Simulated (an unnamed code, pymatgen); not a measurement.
**Thermal motion in the pattern of NiSn5**

Space group P-62m (no. 189), a = 5.5875 Å, c = 5.1072 Å.

```csv
site,atom,x,y,z
2d,Sn,1/3,2/3,1/2
3f,Sn,0,0.6884,0
1b,Ni,0,0,1/2
```

The structure is made up (other elements in a known structure type) and was relaxed with DFT (PBEsol) in that symmetry; it need not be stable.

Calculated with pymatgen: kinematic powder X-ray diffraction, neutral independent atoms without anomalous dispersion, Lorentz-polarisation factor of an unpolarised beam without monochromator. The library's third form-factor coefficient of Sn was corrected from 2.118 to 2.78.

Radiation: X-rays of λ = 0.2066 Å; lines of intensity 2 or more, those present in all columns. Columns: (0) no thermal factor; (1) isotropic B of 0.88 Å² (Sn) and 1.14 Å² (Ni); (2) isotropic B of 1.76 Å² (Sn) and 2.28 Å² (Ni); (3) larger B, to be found. The cell is held.

| 2θ (°) | hkl | s² (Å⁻²) | I (0) | I (1) | I (2) | I (3) |
| --- | --- | --- | --- | --- | --- | --- |
| 3.37 | 101 | 0.0203 | 5.2 | 5.4 | 5.7 | 6.3 |
| 4.24 | 110 | 0.0320 | 23.7 | 24.1 | 24.5 | 25.4 |
| 4.64 | 002 | 0.0383 | 25.2 | 25.3 | 25.5 | 25.8 |
| 4.83 | 111 | 0.0416 | 100.0 | 100.0 | 100.0 | 100.0 |
| 6.28 | 112 | 0.0704 | 16.6 | 15.8 | 15.0 | 13.5 |
| 7.34 | 300 | 0.0961 | 20.0 | 18.1 | 16.4 | 13.5 |
| 8.15 | 113 | 0.1183 | 22.9 | 20.0 | 17.4 | 13.2 |
| 8.69 | 302 | 0.1344 | 24.1 | 20.4 | 17.2 | 12.3 |
| 8.79 | 221 | 0.1377 | 17.2 | 14.4 | 12.1 | 8.6 |

**Question.** What mean B follows from the first and last columns?

ln(I/I₀) falls as −2B s², with s = sin θ/λ. The slope over the lines that keep I > 1.5 is -7.35 Å², so B ≈ 3.68 Å². The last column used isotropic B of 3.52 Å² (Sn) and 4.56 Å² (Ni); the stronger scatterers weigh most. In terms of ⟨u²⟩ = B/8π², that is 0.0466 Å².

Measured cost of this study's runs, whether or not they are used above (NiSn5), all on 4 threads of Arm Neoverse V1, shared host:

| program | run | level | atoms | k-mesh | cutoff | runs | wall time |
| --- | --- | --- | --- | --- | --- | --- | --- |
| pymatgen | X-ray powder pattern | – | – | – | – | 4 | 1.6 s each |
| unnamed code | cell relaxation | PBEsol, spin-polarised | 6 | 6×6×5 | 420 eV | 1 | 73 s |

[Logs are printed without paths, hosts, clocks, repeated set-up lines and the standing remarks that a program may print on its own settings, such as how far it seeks lower states.]

[A formula made up here can match a known compound.]
